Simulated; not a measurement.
Records of electronic-structure calculations.

## Surface bands of Ge(111)-(1x1)-Tl, H3 site, H below

The cell holds 12 atoms: 1 H, 10 Ge and 1 Tl. Its edges and angles: a = 4.002 Å, b = 4.002 Å, c = 34.888 Å, α = 90.0°, β = 90.0°, γ = 120.0°. Vacuum lies along c.

```xyz
12
Lattice="4.0022 0.0000 0.0000 -2.0011 3.4660 0.0000 0.0000 0.0000 34.8882" Properties=species:S:1:pos:R:3
H     0.0000    0.0000    8.9427
Ge    0.0000    0.0000   10.5000
Ge    2.0011    1.1553   11.3170
Ge    2.0011    1.1553   13.7678
Ge    0.0000    2.3107   14.5848
Ge    0.0000    2.3107   17.0728
Ge    0.0000    0.0000   17.9358
Ge    0.0000    0.0000   20.4261
Ge    2.0011    1.1553   21.2900
Ge    2.0011    1.1553   23.7949
Ge    0.0000    2.3107   24.7802
Tl    0.0000    0.0000   26.9609
```

| Quantity | Value |
| --- | --- |
| method | plane-wave DFT, PBE, built-in PAW (and 2 further levels or steps) |
| program | unnamed code |
| settings of one run | cutoff 420 eV, 12×12×1 k-mesh, smearing width 0.05 eV, surface Ge(111)-(1x1)-Tl, H3 site, H below |
| cost | 5 runs, 40 min in all on 4 threads of Arm Neoverse V1, shared host (the runs of this entry) |
| notes | The program’s warnings: xc potential rough in thin density. The in-plane lattice is held at a typed value, so part of the relaxation answers the strain against the functional’s own lattice constant. Image-potential states are missing at this level, since the potential falls off too fast in the vacuum. |
| work function, upper face | 3.15 eV |
| work function, lower face | 4.31 eV |
| largest split over 2k that stays linear in k | 0.223 eV Å |
| surface-weighted level nearest the Fermi level at K | -0.0349 eV |

2 levels at the symmetry points, from 3 eV under the Fermi level to 2.0 eV over it, pass the bound for weight on the outer layers; the nearest lies at -0.03 eV at K. Levels are listed where the outer two layers of both faces together hold 0.3 more of the projected weight than an even spread would give them (0.9 at most); these levels are without spin-orbit coupling; free-electron-like surface states are only partly caught by such projections, and levels that are merely confined by the slab can pass too.

[Logs are printed without paths, hosts, clocks, repeated set-up lines and the standing remarks that a program may print on its own settings, such as how far it seeks lower states.]

[Hosts, paths, dates, database ids (printed as entryN), source tags and the programs' standing remarks are cut or masked in the printed files.]

[Maps of the electrostatic potential energy from the program leave out the sawtooth potential of an applied field or a dipole correction, so their vacuum need not be flat; planar profiles and work functions include it.]
